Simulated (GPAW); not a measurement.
# STM contrast on 1T-BiSI monolayer

Wanted: filled- and empty-state images of 1T-BiSI monolayer, with its work function.

Program: GPAW 26.7.0. Level of theory: GPAW, PAW setups; layer in a repeated cell with vacuum, relaxation of atoms and in-plane cell, in the first sound run; inputs show where later runs differ. Results are calculated unless marked as measured.

## (1) Set-up

The cell holds 3 atoms: 1 I, 1 Bi and 1 S. Its edges and angles: a = 4.237 Å, b = 4.237 Å, c = 18.971 Å, α = 90.0°, β = 90.0°, γ = 120.0°. Vacuum lies along c.

## (2) Relaxation

The atoms are relaxed first, since the surface dipole, and with it the work function, follows the positions of the outer layers.

Input file run.py:

```python
import json
import numpy as np
from ase import Atoms
from ase.filters import FrechetCellFilter
from ase.optimize import BFGS
from gpaw import GPAW, PW

slab = Atoms(
    ['I', 'Bi', 'S'],
    positions=[
        [2.11850, 1.22312, 8.00000],
        [0.00000, 0.00000, 9.84917],
        [-0.00000, 2.44623, 10.97129]],
    cell=[[4.237, 0.0, 0.0], [-2.1185, 3.66935, 0.0], [0.0, 0.0, 18.9713]],
    pbc=[True, True, True])

slab.calc = GPAW(mode=PW(600), xc='PBE', kpts={'size': (9, 9, 1), 'gamma': True},
                 occupations={'name': 'fermi-dirac', 'width': 0.05}, nbands='160%',
                 convergence={'density': 1e-05}, maxiter=200,
                 symmetry={'tolerance': 1e-3}, txt='slab.txt')
result = {}
# The in-plane cell is free; stress needs a cell that repeats along all three vectors
path = []
opt = BFGS(FrechetCellFilter(slab, mask=[1, 1, 0, 0, 0, 1]), maxstep=0.2)
opt.attach(lambda: path.append((slab.get_potential_energy(), slab.positions.tolist(), slab.get_forces().tolist())))
result['relaxed'] = bool(opt.run(fmax=0.02, steps=45))
result['path'] = path
result['cell'] = slab.cell.tolist()
print('in-plane lattice', slab.cell.cellpar().round(4)[[0, 1, 5]])
energy = slab.get_potential_energy()
fermi = slab.calc.get_fermi_level()
v = slab.calc.get_electrostatic_potential().mean((0, 1)) - fermi
n = slab.calc.get_pseudo_density().mean((0, 1))
L = slab.cell[2, 2]
z = np.arange(len(v)) * L / len(v)
low, high = slab.positions[:, 2].min(), slab.positions[:, 2].max()
below, above = np.interp([low - 5.8, high + 5.8], z, v)
slopes = [np.interp(x, z, np.gradient(v, z)) for x in (low - 5.8, high + 5.8)]
eps = np.array([[slab.calc.get_eigenvalues(k, s) for k in range(len(slab.calc.get_ibz_k_points()))]
                for s in range(slab.calc.get_number_of_spins())]) - fermi
top, bottom = eps[eps < 0].max(), eps[eps > 0].min()
dipole = slab.get_dipole_moment()[2]
print(f'energy {energy:.4f} eV, Fermi level {fermi:.4f} eV, dipole {dipole:.5f} e A')
print(f'potential 5.8 A off the faces, from the Fermi level: lower {below:.4f} eV, upper {above:.4f} eV')
print(f'slope of the potential there: lower {slopes[0]:.5f}, upper {slopes[1]:.5f} eV/A')
print(f'nearest levels on the mesh: {top:.4f} and {bottom:.4f} eV')
print('magnetic moment', round(slab.get_magnetic_moment(), 3))
result.update(energy=energy, fermi=fermi, dipole=dipole, below=below, above=above, slopes=slopes, edges=[top, bottom],
              z=z.tolist(), v=v.tolist(), n=n.tolist(), positions=slab.positions.tolist(),
              forces=slab.get_forces(apply_constraint=False).tolist(), moments=slab.get_magnetic_moments().tolist())
json.dump(result, open('result.json', 'w'))
```

Launch:

```console
> OMP_NUM_THREADS=1 OPENBLAS_NUM_THREADS=1 python run.py
```

Output:

```text
Step          Energy          fmax
BFGS:    0      -11.115330        1.727501
BFGS:    1      -11.201296        1.435599
BFGS:    2      -11.387136        0.412128
BFGS:    3      -11.398742        0.292267
BFGS:    4      -11.407092        0.366594
BFGS:    5      -11.422577        0.424295
BFGS:    6      -11.444206        0.389851
BFGS:    7      -11.461951        0.232538
BFGS:    8      -11.470083        0.077694
BFGS:    9      -11.470973        0.004377
in-plane lattice [  4.1894   4.1894 120.    ]
energy -11.4710 eV, Fermi level -1.9178 eV, dipole -0.04856 e A
potential 5.8 A off the faces, from the Fermi level: lower 5.2415 eV, upper 5.3591 eV
slope of the potential there: lower -0.03055, upper -0.03052 eV/A
nearest levels on the mesh: -1.0332 and 0.9009 eV
magnetic moment 0.0
```

Run time: 4.4 min. Hardware: 1 thread of AMD EPYC 7R13 (Zen 3), shared host; peak memory 0.43 GiB.

This step gave:

```
dipole along the normal                    : -0.04856 e·Å
levels nearest the Fermi level on the mesh : -1.033, 0.9009 eV from the Fermi level
```

Electrostatic potential energy of an electron (without an applied field's), less the Fermi level, planar mean against z:

| z (Å) | electrostatic potential energy of an electron (without an applied field's), less the Fermi level, planar mean (eV) |
| --- | --- |
| 0.0 | 5.30 |
| 0.5 | 5.28 |
| 1.0 | 5.27 |
| 1.5 | 5.25 |
| 2.0 | 5.24 |
| 2.5 | 5.22 |
| 3.0 | 5.21 |
| 3.5 | 5.19 |
| 4.0 | 5.18 |
| 4.5 | 5.16 |
| 5.0 | 5.13 |
| 5.5 | 5.06 |
| 6.0 | 4.80 |
| 6.5 | 3.68 |
| 7.0 | -0.863 |
| 7.5 | -11.6 |
| 8.0 | -10.1 |
| 8.5 | -1.28 |
| 9.0 | -1.26 |
| 9.5 | -9.30 |
| 10.0 | -14.3 |
| 10.5 | -6.92 |
| 11.0 | -8.69 |
| 11.5 | -5.54 |
| 12.0 | 2.61 |
| 12.5 | 4.86 |
| 13.0 | 5.35 |
| 13.5 | 5.44 |
| 14.0 | 5.44 |
| 14.5 | 5.43 |
| 15.0 | 5.42 |
| 15.5 | 5.41 |
| 16.0 | 5.39 |
| 16.5 | 5.38 |
| 17.0 | 5.36 |
| 17.5 | 5.34 |
| 18.0 | 5.33 |
| 18.5 | 5.31 |

The pseudo valence density, planar mean oscillates, so the rows of the table below give means over windows of 0.5 Å about each position, cut where the curve ends. Its maxima inside the range that stand out by 2 % of the span (Å: e/Å³): 7.20: 0.254, 8.26: 0.273, 9.84: 0.963. Its minima: 7.73: 0.123, 8.78: 0.181.

Pseudo valence density, planar mean against z; means over each step:

| z (Å) | pseudo valence density, planar mean (e/Å³) |
| --- | --- |
| 4.0 | 4.3e-5 |
| 4.5 | 1.9e-4 |
| 5.0 | 8.9e-4 |
| 5.5 | 0.00407 |
| 6.0 | 0.0183 |
| 6.5 | 0.0742 |
| 7.0 | 0.200 |
| 7.5 | 0.183 |
| 8.0 | 0.214 |
| 8.5 | 0.227 |
| 9.0 | 0.209 |
| 9.5 | 0.535 |
| 10.0 | 0.836 |
| 10.5 | 0.442 |
| 11.0 | 0.312 |
| 11.5 | 0.246 |
| 12.0 | 0.135 |
| 12.5 | 0.0374 |
| 13.0 | 0.00823 |
| 13.5 | 0.00177 |
| 14.0 | 3.9e-4 |
| 14.5 | 8.5e-5 |

The relaxation lowered the energy of the cell by 0.356 eV (energies extrapolated to zero smearing; the optimiser's log prints free energies). The largest force left on a free atom is 0.0044 eV/Å.

## (3) The slab's potential

With the geometry fixed, the planar mean of the potential gives the vacuum level on each side.

This step: GPAW, PAW setups; slab in vacuum (GPAW 26.7.0).

The cell differs from the one that the last finished run ended in (c 18.971 → 19.520 Å).

Input file run.py:

```python
import json
import numpy as np
from ase import Atoms
from ase.dft.stm import STM
from gpaw import GPAW, PW

slab = Atoms(
    ['I', 'Bi', 'S'],
    positions=[
        [2.09468, 1.20936, 8.00000],
        [-0.00000, -0.00000, 10.18494],
        [0.00000, 2.41872, 11.52005]],
    cell=[[4.18935, -0.0, 0.0], [-2.09468, 3.62808, 0.0], [0.0, 0.0, 19.52]],
    pbc=[True, True, False])

slab.calc = GPAW(mode=PW(400), xc='PBE', kpts={'size': (9, 9, 1), 'gamma': True},
                 occupations={'name': 'fermi-dirac', 'width': 0.05}, nbands='160%',
                 convergence={'density': 1e-05}, maxiter=200,
                 poissonsolver={'dipolelayer': 'xy'},
                 symmetry={'tolerance': 1e-3}, txt='slab.txt')
result = {}
energy = slab.get_potential_energy()
fermi = slab.calc.get_fermi_level()
v = slab.calc.get_electrostatic_potential().mean((0, 1)) - fermi
n = slab.calc.get_pseudo_density().mean((0, 1))
L = slab.cell[2, 2]
z = np.arange(len(v)) * L / len(v)
low, high = slab.positions[:, 2].min(), slab.positions[:, 2].max()
below, above = np.interp([low - 5.8, high + 5.8], z, v)
slopes = [np.interp(x, z, np.gradient(v, z)) for x in (low - 5.8, high + 5.8)]
eps = np.array([[slab.calc.get_eigenvalues(k, s) for k in range(len(slab.calc.get_ibz_k_points()))]
                for s in range(slab.calc.get_number_of_spins())]) - fermi
top, bottom = eps[eps < 0].max(), eps[eps > 0].min()
dipole = slab.get_dipole_moment()[2]
print(f'energy {energy:.4f} eV, Fermi level {fermi:.4f} eV, dipole {dipole:.5f} e A')
print(f'potential 5.8 A off the faces, from the Fermi level: lower {below:.4f} eV, upper {above:.4f} eV')
print(f'slope of the potential there: lower {slopes[0]:.5f}, upper {slopes[1]:.5f} eV/A')
print(f'nearest levels on the mesh: {top:.4f} and {bottom:.4f} eV')
print('magnetic moment', round(slab.get_magnetic_moment(), 3))
result.update(energy=energy, fermi=fermi, dipole=dipole, below=below, above=above, slopes=slopes, edges=[top, bottom],
              z=z.tolist(), v=v.tolist(), n=n.tolist(), positions=slab.positions.tolist(),
              forces=slab.get_forces(apply_constraint=False).tolist(), moments=slab.get_magnetic_moments().tolist())

# Images need the states of the whole zone, up to time reversal
slab.calc = slab.calc.fixed_density(symmetry={'point_group': False}, txt='states.txt', nbands='280%',
                                    convergence={'bands': 'CBM+2.3'})
stm = STM(slab)
result['stm'] = []
for bias in [-1.5, 2.0]:
    height = high + 4.0
    current = stm.get_averaged_current(bias, height)
    x, y, h = stm.scan(bias, current)
    i, f = divmod(height / L * stm.ldos.shape[2], 1)
    I = abs((1 - f) * stm.ldos[:, :, int(i)] + f * stm.ldos[:, :, int(i) + 1])
    print(f'bias {bias} V: mean current at 4.0 A {current:.4e}, corrugation {np.ptp(h):.4f} A')
    result['stm'].append(dict(bias=bias, current=current, h=(h - high).tolist(), I=I.tolist()))
json.dump(result, open('result.json', 'w'))
```

Output:

```text
energy -11.4155 eV, Fermi level -2.0277 eV, dipole -0.03471 e A
potential 5.8 A off the faces, from the Fermi level: lower 5.1095 eV, upper 5.5238 eV
slope of the potential there: lower 0.00007, upper 0.00014 eV/A
nearest levels on the mesh: -1.0200 and 0.9131 eV
magnetic moment 0.0
bias -1.5 V: mean current at 4.0 A 1.6837e-06, corrugation 0.3913 A
bias 2.0 V: mean current at 4.0 A 5.8984e-06, corrugation 0.2135 A
```

Run time: 56 s. Hardware: 1 thread; peak memory 0.46 GiB.

This step gave:

* dipole along the normal: -0.03471 e·Å
* levels nearest the Fermi level on the mesh: -1.020, 0.9131 eV from the Fermi level
* upper work function: 5.524 eV
* lower work function: 5.109 eV
* corrugation -1.5: 0.3913 Å
* corrugation 2: 0.2135 Å
* upper ionisation energy: 6.544 eV

Electrostatic potential energy of an electron (without an applied field's), less the Fermi level, planar mean against z:

| z (Å) | electrostatic potential energy of an electron (without an applied field's), less the Fermi level, planar mean (eV) |
| --- | --- |
| 0 | 5.32 |
| 1 | 5.11 |
| 2 | 5.11 |
| 3 | 5.11 |
| 4 | 5.11 |
| 5 | 5.10 |
| 6 | 4.98 |
| 7 | 2.50 |
| 8 | -13.7 |
| 9 | -0.245 |
| 10 | -13.1 |
| 11 | -6.00 |
| 12 | -1.15 |
| 13 | 5.19 |
| 14 | 5.51 |
| 15 | 5.52 |
| 16 | 5.52 |
| 17 | 5.52 |
| 18 | 5.52 |
| 19 | 5.52 |

The pseudo valence density, planar mean oscillates, so the rows of the table below give means over windows of 0.5 Å about each position, cut where the curve ends. Its maxima inside the range that stand out by 2 % of the span (Å: e/Å³): 7.52: 0.254, 8.54: 0.274, 10.17: 0.978. Its minima: 7.93: 0.129, 9.15: 0.180.

Table of pseudo valence density, planar mean by z; means over each step:

z (Å), pseudo valence density, planar mean (e/Å³) and a bar:
```
      4.5      0.000 
      5.0      0.000 
      5.5      0.002 
      6.0      0.008 
      6.5      0.033 #
      7.0      0.122 #####
      7.5      0.223 #########
      8.0      0.163 ######
      8.5      0.246 ##########
      9.0      0.200 ########
      9.5      0.275 ###########
     10.0      0.760 ##############################
     10.5      0.681 ###########################
     11.0      0.369 ###############
     11.5      0.277 ###########
     12.0      0.214 ########
     12.5      0.085 ###
     13.0      0.021 #
     13.5      0.004 
     14.0      0.001 
     14.5      0.000 
     15.0      0.000
```

Tip height over the top atom over a1 and a2. Sample bias -1.5 V, constant current at the mean current 4.0 Å over the top atom.

Values in Å, 12 rows by 16 columns, each cell a mean:
```
3.81 3.84 3.89 3.95 4.01 4.05 4.08 4.09 4.09 4.07 4.04 3.99 3.92 3.88 3.83 3.81
3.87 3.91 3.97 4.03 4.08 4.11 4.12 4.13 4.11 4.09 4.06 4.00 3.92 3.88 3.85 3.84
3.92 3.98 4.05 4.09 4.13 4.15 4.16 4.15 4.12 4.10 4.06 4.00 3.92 3.89 3.87 3.88
3.99 4.05 4.10 4.13 4.16 4.17 4.17 4.15 4.12 4.09 4.03 3.96 3.91 3.89 3.90 3.92
4.03 4.08 4.12 4.14 4.16 4.17 4.15 4.13 4.09 4.05 3.99 3.93 3.91 3.90 3.92 3.96
4.05 4.09 4.12 4.13 4.14 4.13 4.12 4.09 4.05 4.00 3.94 3.91 3.90 3.91 3.93 3.99
4.04 4.07 4.09 4.10 4.10 4.09 4.06 4.03 3.98 3.93 3.90 3.89 3.89 3.91 3.94 3.99
4.00 4.03 4.04 4.04 4.03 4.01 3.98 3.95 3.92 3.89 3.88 3.88 3.89 3.91 3.93 3.96
3.94 3.95 3.96 3.95 3.94 3.93 3.92 3.91 3.90 3.88 3.88 3.88 3.90 3.91 3.91 3.92
3.88 3.88 3.88 3.88 3.89 3.89 3.90 3.91 3.91 3.91 3.91 3.91 3.90 3.90 3.89 3.88
3.82 3.82 3.84 3.85 3.88 3.90 3.92 3.94 3.96 3.96 3.94 3.93 3.91 3.89 3.86 3.84
3.79 3.81 3.84 3.88 3.92 3.96 3.99 4.02 4.03 4.02 4.00 3.96 3.92 3.88 3.84 3.81
```
Columns: a1 from 0 to 0.95; rows upwards: a2 from 0 to 0.95.

Local density of states summed over the bias window over a1 and a2. Sample bias -1.5 V, constant height 4.0 Å over the top atom.

Values in units of 1e-6 arbitrary, 12 rows by 16 columns, each cell a mean:
```
1.0 1.1 1.3 1.5 1.7 2.0 2.1 2.2 2.2 2.1 1.9 1.7 1.4 1.2 1.1 1.0
1.2 1.4 1.6 1.8 2.2 2.4 2.5 2.6 2.4 2.2 2.0 1.7 1.4 1.2 1.1 1.1
1.4 1.6 1.9 2.2 2.6 2.8 2.9 2.8 2.6 2.3 2.0 1.7 1.4 1.3 1.2 1.2
1.6 2.0 2.3 2.6 2.9 3.0 3.0 2.8 2.5 2.2 1.8 1.6 1.4 1.3 1.3 1.4
1.8 2.1 2.5 2.7 2.9 2.9 2.8 2.6 2.3 2.0 1.7 1.4 1.3 1.3 1.4 1.5
1.9 2.2 2.4 2.6 2.7 2.7 2.5 2.3 1.9 1.7 1.5 1.3 1.3 1.3 1.4 1.6
1.9 2.1 2.2 2.3 2.3 2.2 2.0 1.8 1.6 1.4 1.3 1.2 1.3 1.3 1.5 1.7
1.7 1.8 1.9 1.9 1.8 1.7 1.6 1.5 1.4 1.3 1.2 1.2 1.3 1.3 1.4 1.5
1.5 1.5 1.5 1.5 1.5 1.4 1.4 1.3 1.3 1.2 1.2 1.2 1.3 1.3 1.4 1.4
1.2 1.2 1.2 1.2 1.3 1.3 1.3 1.3 1.3 1.3 1.3 1.3 1.3 1.3 1.3 1.3
1.1 1.1 1.1 1.2 1.2 1.3 1.4 1.5 1.5 1.5 1.5 1.4 1.3 1.3 1.2 1.1
1.0 1.0 1.1 1.2 1.4 1.5 1.7 1.8 1.8 1.8 1.7 1.5 1.4 1.2 1.1 1.0
```
Columns: a1 from 0 to 0.95; rows upwards: a2 from 0 to 0.95.

Tip height over the top atom over a1 and a2. Sample bias 2 V, constant current at the mean current 4.0 Å over the top atom.

Ten even steps from '_' (3.89 Å) to '@' (4.10 Å):
```
--======++++++************++++++======--
======++++****##########****++++========
====++++**####%%%%%%%%####**++++========
==++++**##%%%%%%@@%%%%%%##**++++========
==++**##%%%%@@@@@@@@%%%%##**++====----==
++++**##%%@@@@@@@@@@%%##**++++==------==
++**##%%%%@@@@@@@@%%%%##**++==--::::--==
++**##%%@@@@@@@@@@%%##**++==--::::::--==
++**##%%%%@@@@%%%%##**++==--::....::--==
++**##%%%%%%%%%%##**++--::..........::--
++**####%%%%####**++--::....____....::--
++****######****++==::..__________..::==
++++********++++==--....________....--==
++++++++++++++==--::..__________..::--==
==++++++++====--::....________....::--==
============--::::......__......::::--==
==========----::::::........::::::----==
==========----------::::::----------====
----================----================
----========++++++++++++++++++========--
```
Columns: a1 from 0 to 0.95; rows upwards: a2 from 0 to 0.95.

Local density of states summed over the bias window over a1 and a2. Sample bias 2 V, constant height 4.0 Å over the top atom.

Values in units of 1e-6 arbitrary, 12 rows by 16 columns, each cell a mean:
```
5.6 5.8 5.9 6.0 6.1 6.2 6.3 6.3 6.3 6.3 6.2 6.1 5.9 5.8 5.7 5.6
5.8 5.9 6.0 6.3 6.6 6.7 6.8 6.8 6.8 6.6 6.4 6.1 5.9 5.8 5.7 5.7
5.9 6.1 6.3 6.7 7.0 7.2 7.2 7.2 7.0 6.7 6.4 6.1 5.8 5.7 5.6 5.6
6.0 6.2 6.6 7.0 7.3 7.4 7.4 7.2 6.9 6.5 6.1 5.9 5.6 5.4 5.5 5.7
6.0 6.3 6.7 7.0 7.3 7.3 7.2 6.9 6.5 6.1 5.8 5.5 5.3 5.3 5.4 5.7
6.0 6.3 6.7 7.0 7.1 7.0 6.8 6.4 6.0 5.6 5.4 5.1 5.0 5.1 5.3 5.6
6.0 6.3 6.6 6.7 6.7 6.5 6.2 5.9 5.5 5.2 4.9 4.8 4.8 5.0 5.2 5.6
6.0 6.2 6.3 6.3 6.2 6.0 5.8 5.5 5.1 4.9 4.8 4.7 4.8 5.0 5.3 5.7
5.9 6.0 6.0 6.0 5.9 5.7 5.5 5.2 5.0 4.8 4.8 4.8 5.0 5.2 5.4 5.7
5.8 5.8 5.8 5.7 5.6 5.4 5.3 5.2 5.1 5.0 5.0 5.1 5.2 5.3 5.5 5.6
5.7 5.7 5.7 5.6 5.6 5.5 5.5 5.5 5.4 5.4 5.4 5.5 5.5 5.5 5.6 5.6
5.5 5.6 5.7 5.7 5.8 5.8 5.8 5.8 5.8 5.8 5.8 5.8 5.8 5.7 5.7 5.6
```
Columns: a1 from 0 to 0.95; rows upwards: a2 from 0 to 0.95.

The layer is gapped, so the Fermi level lies somewhere inside the gap, set by smearing and numerics, and these work functions are no property of the material; the band edges below the vacuum level are. The potential is flat to 1.4e-4 eV/Å where it is read, so the vacuum is wide enough.

## (4) A changed run

One more run, with changed settings.

Changes to run.py since step 3:

```diff
@@ -3,3 +3,2 @@
 from ase import Atoms
-from ase.dft.stm import STM
 from gpaw import GPAW, PW
@@ -15,5 +14,5 @@
 
-slab.calc = GPAW(mode=PW(400), xc='PBE', kpts={'size': (9, 9, 1), 'gamma': True},
+slab.calc = GPAW(mode=PW(400), xc='pbe96', kpts={'size': (9, 9, 1), 'gamma': True},
                  occupations={'name': 'fermi-dirac', 'width': 0.05}, nbands='160%',
-                 convergence={'density': 1e-05}, maxiter=200,
+                 convergence={'density': 1e-05}, maxiter=50,
                  poissonsolver={'dipolelayer': 'xy'},
@@ -42,16 +41,2 @@
               forces=slab.get_forces(apply_constraint=False).tolist(), moments=slab.get_magnetic_moments().tolist())
-
-# Images need the states of the whole zone, up to time reversal
-slab.calc = slab.calc.fixed_density(symmetry={'point_group': False}, txt='states.txt', nbands='280%',
-                                    convergence={'bands': 'CBM+2.3'})
-stm = STM(slab)
-result['stm'] = []
-for bias in [-1.5, 2.0]:
-    height = high + 4.0
-    current = stm.get_averaged_current(bias, height)
-    x, y, h = stm.scan(bias, current)
-    i, f = divmod(height / L * stm.ldos.shape[2], 1)
-    I = abs((1 - f) * stm.ldos[:, :, int(i)] + f * stm.ldos[:, :, int(i) + 1])
-    print(f'bias {bias} V: mean current at 4.0 A {current:.4e}, corrugation {np.ptp(h):.4f} A')
-    result['stm'].append(dict(bias=bias, current=current, h=(h - high).tolist(), I=I.tolist()))
 json.dump(result, open('result.json', 'w'))
```

Output:

```text
NameError: Unknown functional: pbe96.
```

Run time: 0.69 s. Hardware: 1 thread; peak memory 0.1 GiB.

The input was rejected at the start.

The program's message: “NameError: Unknown functional: pbe96.”

The change that led to it: xc = "pbe96".

## (5) Outcome

```
work function, upper and lower face (Fermi level placed in the gap by the smearing) : 5.524 and 5.109 eV
ionisation energy from the upper face (highest filled level on the mesh)            : 6.54 eV
electron affinity from the upper face (lowest empty Kohn-Sham level on the mesh)    : 4.61 eV
dipole along the normal                                                             : -0.0347 e Å
corrugation at -1.5 V                                                               : 0.391 Å
corrugation at 2 V                                                                  : 0.214 Å
```

What this shows: The corrugation at constant current is largest at -1.5 V, where the tip height varies by 0.39 Å over the cell. Negative sample bias images filled states, positive bias empty ones. The two faces differ by 0.41 eV, the step that the slab's dipole makes (e p/(ε0 A) gives 0.41 eV), so the dipole layer is needed. The levels nearest the Fermi level on the mesh lie 1.93 eV apart, so the slab is gapped there: the smearing puts the Fermi level inside the gap, and from either face the ionisation energy is the work function plus 1.0 eV. Both are Kohn-Sham levels on the mesh, and semilocal gaps are too small, so the affinity tends to come out too large and the ionisation energy too small. The images are of Tersoff-Hamann type: an s-wave tip, no tip-sample forces, heights closer than in a microscope. With elements this heavy, spin-orbit coupling can move band edges by tenths of an eV. The relaxation of atoms and cell ran in a fully periodic cell without the dipole layer, so the atoms of this polar layer felt a small spurious field. Biases count from a Fermi level whose place in the gap is arbitrary, so only their reach past the band edges has a meaning. The layer's cell and atoms come from the relaxation; spin-orbit coupling and temperature are left out.

[Logs are printed without paths, hosts, clocks, repeated set-up lines and the standing remarks that a program may print on its own settings, such as how far it seeks lower states.]

[Hosts, paths, dates, database ids (printed as entryN), source tags and the programs' standing remarks are cut or masked in the printed files.]
